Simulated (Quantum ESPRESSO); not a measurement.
# Ag3TeBr (invented, antiperovskite type): band edges, effective masses and transport

How do electrons and holes move in Ag3TeBr (invented, antiperovskite type)? Find the band edges, their curvature and the transport coefficients against doping.

Main program and level: Quantum ESPRESSO 7.5; DFT PBE, scalar-relativistic, plane waves, SSSP efficiency pseudopotentials.

## (1) Set-up

The structure is cubic, space group Pm-3m (No. 221). Conventional cell: a = 6.720 Å, b = 6.720 Å, c = 6.720 Å, α = 90.00°, β = 90.00°, γ = 90.00°. Nearest to Br lie 12 Ag at 4.75 Å. Te has 6 Ag at 3.36 Å nearest. Ag has 2 Te at 3.36 Å nearest. Farther neighbours and most contacts between anions are not listed.

Coordinates:

```cif
data_structure
_symmetry_space_group_name_H-M 'P 1'
_symmetry_Int_Tables_number 1
_cell_length_a 6.7200
_cell_length_b 6.7200
_cell_length_c 6.7200
_cell_angle_alpha 90.000
_cell_angle_beta 90.000
_cell_angle_gamma 90.000
_cell_volume 303.46
loop_
_atom_site_label
_atom_site_type_symbol
_atom_site_fract_x
_atom_site_fract_y
_atom_site_fract_z
_atom_site_occupancy
Br1 Br 0.00000 0.00000 0.00000 1
Te2 Te 0.50000 0.50000 0.50000 1
Ag3 Ag 0.50000 0.50000 0.00000 1
Ag4 Ag 0.50000 0.00000 0.50000 1
Ag5 Ag 0.00000 0.50000 0.50000 1
```

## (2) A first look on a coarse mesh

A cheap first run: it tells metal from semiconductor and sets the mesh and the occupations of what follows.

File probe.in:

```
&CONTROL
  calculation = 'scf'
  prefix      = 'x'
  outdir      = './tmp'
  pseudo_dir  = './pseudo'
  tprnfor     = .true.
  tstress     = .true.
  verbosity   = 'high'
/
&SYSTEM
  ibrav       = 0
  nat         = 5
  ntyp        = 3
  ecutwfc     = 45.0
  ecutrho     = 360.0
  occupations = 'smearing'
  smearing    = 'gaussian'
  degauss     = 0.01
/
&ELECTRONS
  conv_thr         = 1.0d-07
  mixing_beta      = 0.7
  electron_maxstep = 100
/
ATOMIC_SPECIES
 Br     79.9040  Br.upf
 Te    127.6000  Te.upf
 Ag    107.8682  Ag.upf
CELL_PARAMETERS angstrom
     6.720000000    0.000000000    0.000000000
     0.000000000    6.720000000    0.000000000
     0.000000000    0.000000000    6.720000000
ATOMIC_POSITIONS crystal
 Br     0.000000000   0.000000000   0.000000000
 Te     0.500000000   0.500000000   0.500000000
 Ag     0.500000000   0.500000000   0.000000000
 Ag     0.500000000   0.000000000   0.500000000
 Ag     0.000000000   0.500000000   0.500000000
K_POINTS automatic
 4 4 4 0 0 0
```

The run is started by

```console
OMP_NUM_THREADS=1 mpirun -n 4 pw.x -nk 4 -in probe.in > probe.out
```

The program printed:

```text
Program PWSCF v.7.5

     This program is part of the open-source Quantum ESPRESSO suite
     for quantum simulation of materials; please cite
         "P. Giannozzi et al., J. Phys.:Condens. Matter 21 395502 (2009);
         "P. Giannozzi et al., J. Phys.:Condens. Matter 29 465901 (2017);
         "P. Giannozzi et al., J. Chem. Phys. 152 154105 (2020);
     in publications or presentations arising from this work. More details at

     Message from routine setup:
     using ibrav=0 with symmetry is DISCOURAGED, use correct ibrav instead

     G-vector sticks info
     --------------------
     sticks:   dense  smooth     PW     G-vecs:    dense   smooth      PW
     Sum        4637    2313    665               236601    83599   12557

     Using Slab Decomposition

     bravais-lattice index     =            0
     lattice parameter (alat)  =      12.6990  a.u.
     unit-cell volume          =    2047.8796 (a.u.)^3
     number of atoms/cell      =            5
     number of atomic types    =            3
     number of electrons       =        70.00
     number of Kohn-Sham states=           42
     kinetic-energy cutoff     =      45.0000  Ry
     charge density cutoff     =     360.0000  Ry
     scf convergence threshold =      1.0E-07
     mixing beta               =       0.7000
     number of iterations used =            8  plain     mixing
     Exchange-correlation= PBE
                           (   1   4   3   4   0   0   0)

     celldm(1)=  12.698960  celldm(2)=   0.000000  celldm(3)=   0.000000
     celldm(4)=   0.000000  celldm(5)=   0.000000  celldm(6)=   0.000000

     crystal axes: (cart. coord. in units of alat)
               a(1) = (   1.000000   0.000000   0.000000 )
               a(2) = (   0.000000   1.000000   0.000000 )
               a(3) = (   0.000000   0.000000   1.000000 )

     reciprocal axes: (cart. coord. in units 2 pi/alat)
               b(1) = (  1.000000  0.000000  0.000000 )
               b(2) = (  0.000000  1.000000  0.000000 )
               b(3) = (  0.000000  0.000000  1.000000 )

     PseudoPot. # 1 for Br read from file:
     ./pseudo/Br.upf
     Pseudo is Ultrasoft + core correction, Zval =  7.0
     Using radial grid of  879 points,  6 beta functions with:
                l(1) =   0
                l(2) =   0
                l(3) =   1
                l(4) =   1
                l(5) =   2
                l(6) =   2
     Q(r) pseudized with  8 coefficients,  rinner =    1.100   1.100   1.100
                                                       1.100   1.100

     PseudoPot. # 2 for Te read from file:
     ./pseudo/Te.upf
     Pseudo is Ultrasoft + core correction, Zval =  6.0
     Using radial grid of  891 points,  5 beta functions with:
                l(1) =   0
                l(2) =   0
                l(3) =   1
                l(4) =   1
                l(5) =   2
     Q(r) pseudized with  6 coefficients,  rinner =    1.800   1.800   1.800
                                                       1.800   1.800

     PseudoPot. # 3 for Ag read from file:
     ./pseudo/Ag.upf
     Pseudo is Norm-conserving, Zval = 19.0
     Using radial grid of 1398 points,  6 beta functions with:
                l(1) =   0
                l(2) =   0
                l(3) =   1
                l(4) =   1
                l(5) =   2
                l(6) =   2

     atomic species   valence    mass     pseudopotential
     Br                7.00    79.90400     Br( 1.00)
     Te                6.00   127.60000     Te( 1.00)
     Ag               19.00   107.86820     Ag( 1.00)

     48 Sym. Ops., with inversion, found

                                    s                        frac. trans.

      isym =  1     identity

 cryst.   s( 1) = (     1          0          0      )
                  (     0          1          0      )
                  (     0          0          1      )

 cart.    s( 1) = (  1.0000000  0.0000000  0.0000000 )
                  (  0.0000000  1.0000000  0.0000000 )
                  (  0.0000000  0.0000000  1.0000000 )

      isym =  2     180 deg rotation - cart. axis [0,0,1]

 cryst.   s( 2) = (    -1          0          0      )
                  (     0         -1          0      )
                  (     0          0          1      )

 cart.    s( 2) = ( -1.0000000  0.0000000  0.0000000 )
                  (  0.0000000 -1.0000000  0.0000000 )
                  (  0.0000000  0.0000000  1.0000000 )

      isym =  3     180 deg rotation - cart. axis [0,1,0]

 cryst.   s( 3) = (    -1          0          0      )
                  (     0          1          0      )
                  (     0          0         -1      )

 cart.    s( 3) = ( -1.0000000  0.0000000  0.0000000 )
                  (  0.0000000  1.0000000  0.0000000 )
                  (  0.0000000  0.0000000 -1.0000000 )

      isym =  4     180 deg rotation - cart. axis [1,0,0]

 cryst.   s( 4) = (     1          0          0      )
                  (     0         -1          0      )
                  (     0          0         -1      )

 cart.    s( 4) = (  1.0000000  0.0000000  0.0000000 )
                  (  0.0000000 -1.0000000  0.0000000 )
                  (  0.0000000  0.0000000 -1.0000000 )

      isym =  5     180 deg rotation - cart. axis [1,1,0]

 cryst.   s( 5) = (     0          1          0      )
[...]
cart.    s( 5) = (  0.0000000  1.0000000  0.0000000 )
[...]
isym =  6     180 deg rotation - cart. axis [1,-1,0]

 cryst.   s( 6) = (     0         -1          0      )
[...]
cart.    s( 6) = (  0.0000000 -1.0000000  0.0000000 )
[...]
isym =  7      90 deg rotation - cart. axis [0,0,-1]

 cryst.   s( 7) = (     0         -1          0      )
[...]
cart.    s( 7) = (  0.0000000  1.0000000  0.0000000 )
[...]
isym =  8      90 deg rotation - cart. axis [0,0,1]

 cryst.   s( 8) = (     0          1          0      )
[...]
cart.    s( 8) = (  0.0000000 -1.0000000  0.0000000 )
[...]
isym =  9     180 deg rotation - cart. axis [1,0,1]

 cryst.   s( 9) = (     0          0          1      )
[...]
cart.    s( 9) = (  0.0000000  0.0000000  1.0000000 )
[...]
isym = 10     180 deg rotation - cart. axis [-1,0,1]

 cryst.   s(10) = (     0          0         -1      )
[...]
cart.    s(10) = (  0.0000000  0.0000000 -1.0000000 )
[...]
isym = 11      90 deg rotation - cart. axis [0,1,0]

[...]
-2.7102  -2.7102  -2.6930  -2.6242  -2.6163  -2.6113  -2.6113  -2.5881
    -2.5876  -2.5876  -2.5810  -2.5792  -2.5648  -1.0189  -0.7667  -0.7667
     0.0367   0.2494   0.2494   0.9046   1.3584   1.9940   5.2496   5.4645
     5.4645   5.7279

     occupation numbers
     1.0000   1.0000   1.0000   1.0000   1.0000   1.0000   1.0000   1.0000
[...]
0.0000   0.0000

          k = 0.0000 0.0000-0.5000 ( 10436 PWs)   bands (ev):

[...]
5.1975   5.3879

     occupation numbers
[...]
0.0000   0.0000

          k = 0.0000 0.2500 0.2500 ( 10435 PWs)   bands (ev):

[...]
5.4206   5.4606

     occupation numbers
[...]
0.0000   0.0000

          k = 0.0000 0.2500-0.5000 ( 10468 PWs)   bands (ev):

[...]
5.3336   5.4677

     occupation numbers
[...]
0.0000   0.0000

          k = 0.0000-0.5000-0.5000 ( 10488 PWs)   bands (ev):

[...]
5.0435   5.3608

     occupation numbers
[...]
0.0000   0.0000

          k = 0.2500 0.2500 0.2500 ( 10486 PWs)   bands (ev):

[...]
4.6472   6.3082

     occupation numbers
[...]
0.0000   0.0000

          k = 0.2500 0.2500-0.5000 ( 10418 PWs)   bands (ev):

[...]
4.6267   5.6197

     occupation numbers
[...]
0.0000   0.0000

          k = 0.2500-0.5000-0.5000 ( 10404 PWs)   bands (ev):

[...]
4.3303   5.3303

     occupation numbers
[...]
0.0000   0.0000

          k =-0.5000-0.5000-0.5000 ( 10432 PWs)   bands (ev):

[...]
-3.0700  -2.6533  -2.6533  -2.6533  -2.6478  -2.6478  -2.6478  -2.6204
    -2.5754  -2.5754  -2.5698  -2.5698  -2.5698  -0.9000  -0.9000  -0.9000
     0.1577   0.1577   0.1577   3.1624   3.1624   3.1624   3.9999   3.9999
     3.9999   5.0380

     occupation numbers
     1.0000   1.0000   1.0000   1.0000   1.0000   1.0000   1.0000   1.0000
     1.0000   1.0000   1.0000   1.0000   1.0000   1.0000   1.0000   1.0000
     1.0000   1.0000   1.0000   1.0000   1.0000   1.0000   1.0000   1.0000
     1.0000   1.0000   1.0000   1.0000   1.0000   1.0000   1.0000   1.0000
     0.9998   0.9998   0.9998   0.0000   0.0000   0.0000   0.0000   0.0000
     0.0000   0.0000

     the Fermi energy is     0.4926 ev

!    total energy              =    -935.04546498 Ry
     estimated scf accuracy    <       0.00000003 Ry
     smearing contrib. (-TS)   =      -0.00056029 Ry
     internal energy E=F+TS    =    -935.04490469 Ry

     The total energy is F=E-TS. E is the sum of the following terms:
     one-electron contribution =    -810.61396308 Ry
     hartree contribution      =     404.34388648 Ry
     xc contribution           =    -121.37628728 Ry
     ewald contribution        =    -407.39854082 Ry

     convergence has been achieved in  11 iterations

     Forces acting on atoms (cartesian axes, Ry/au):

     atom    1 type  1   force =     0.00000000    0.00000000    0.00000000
     atom    2 type  2   force =     0.00000000    0.00000000    0.00000000
     atom    3 type  3   force =     0.00000000    0.00000000    0.00000000
     atom    4 type  3   force =     0.00000000    0.00000000    0.00000000
     atom    5 type  3   force =     0.00000000    0.00000000    0.00000000
     The non-local contrib.  to forces
     atom    1 type  1   force =     0.00000000    0.00000000    0.00000000
     atom    2 type  2   force =     0.00000000    0.00000000    0.00000000
     atom    3 type  3   force =     0.00000000    0.00000000    0.00000000
     atom    4 type  3   force =     0.00000000    0.00000000    0.00000000
     atom    5 type  3   force =     0.00000000    0.00000000    0.00000000
     The ionic contribution  to forces
     atom    1 type  1   force =    -0.00000000   -0.00000000   -0.00000000
     atom    2 type  2   force =     0.00000000    0.00000000    0.00000000
     atom    3 type  3   force =    -0.00000000   -0.00000000   -0.00000000
     atom    4 type  3   force =    -0.00000000   -0.00000000   -0.00000000
     atom    5 type  3   force =    -0.00000000   -0.00000000   -0.00000000
     The local contribution  to forces
     atom    1 type  1   force =    -0.00000000    0.00000000   -0.00000000
[...]
The core correction contribution to forces
[...]
The Hubbard contrib.    to forces
[...]
atom    3 type  3   force =     0.00000000    0.00000000    0.00000000
     atom    4 type  3   force =     0.00000000    0.00000000    0.00000000
     atom    5 type  3   force =     0.00000000    0.00000000    0.00000000
     The SCF correction term to forces
     atom    1 type  1   force =    -0.00000000    0.00000000   -0.00000000
     atom    2 type  2   force =    -0.00000000   -0.00000000    0.00000000
     atom    3 type  3   force =     0.00000000    0.00000000   -0.00000000
     atom    4 type  3   force =     0.00000000    0.00000000   -0.00000000
     atom    5 type  3   force =    -0.00000000   -0.00000000   -0.00000000

     Total force =     0.000000     Total SCF correction =     0.000000

     Computing stress (Cartesian axis) and pressure

          total   stress  (Ry/bohr**3)                   (kbar)     P=      -41.54
  -0.00028242   0.00000000   0.00000000          -41.54        0.00        0.00
   0.00000000  -0.00028242   0.00000000            0.00      -41.54        0.00
   0.00000000   0.00000000  -0.00028242            0.00        0.00      -41.54

     kinetic stress (kbar)  14467.24      0.00      0.00
                                0.00  14467.24      0.00
                                0.00      0.00  14467.24

     local   stress (kbar) -10591.22      0.00     -0.00
                                0.00 -10591.22     -0.00
                               -0.00     -0.00 -10591.22

     nonloc. stress (kbar)  -1676.89      0.00      0.00
                                0.00  -1676.89      0.00
                                0.00      0.00  -1676.89

     hartree stress (kbar)   9681.73     -0.00      0.00
                               -0.00   9681.73     -0.00
                                0.00     -0.00   9681.73

     exc-cor stress (kbar)     93.78     -0.00     -0.00
                               -0.00     93.78     -0.00
                               -0.00     -0.00     93.78

     corecor stress (kbar)  -2261.32      0.00      0.00
                                0.00  -2261.32     -0.00
                                0.00     -0.00  -2261.32

     ewald   stress (kbar)  -9754.87      0.00      0.00
                                0.00  -9754.87      0.00
                                0.00      0.00  -9754.87

     hubbard stress (kbar)      0.00      0.00      0.00
                                0.00      0.00      0.00
                                0.00      0.00      0.00

     DFT-D   stress (kbar)      0.00      0.00      0.00
[...]
XDM     stress (kbar)      0.00      0.00      0.00
[...]
dft-nl  stress (kbar)      0.00      0.00      0.00
                                0.00      0.00      0.00
                                0.00      0.00      0.00

     TS-vdW  stress (kbar)      0.00      0.00      0.00
                                0.00      0.00      0.00
                                0.00      0.00      0.00

     MDB     stress (kbar)      0.00      0.00      0.00
                                0.00      0.00      0.00
                                0.00      0.00      0.00

     3D-RISM stress (kbar)      0.00      0.00      0.00
                                0.00      0.00      0.00
                                0.00      0.00      0.00

     Writing all to output data dir ./tmp/x.save/ :
     XML data file, charge density, pseudopotentials, collected wavefunctions

   JOB DONE.
```

It took 47 s on 4 MPI ranks of Intel Xeon Platinum 8488C (Sapphire Rapids), shared host; peak memory 0.37 GiB.

This step gave:

```
free energy                  : -12721.9417 eV
energy per atom              : -2544.3876 eV
volume per atom              : 60.69 Å³
pressure                     : -4.154 GPa
gap on the ground-state mesh : 0 eV
```

The cell starts stretched (-4.2 GPa), and the mesh shows no gap.

[end of part 1 of 7]

[Launcher and loader lines and one remark on files are left out of these logs.]

[Logs are printed without paths, hosts, clocks, repeated set-up lines and the standing remarks that a program may print on its own settings, such as how far it seeks lower states.]

[Hosts, paths, dates, database ids (printed as entryN), source tags and the programs' standing remarks are cut or masked in the printed files.]
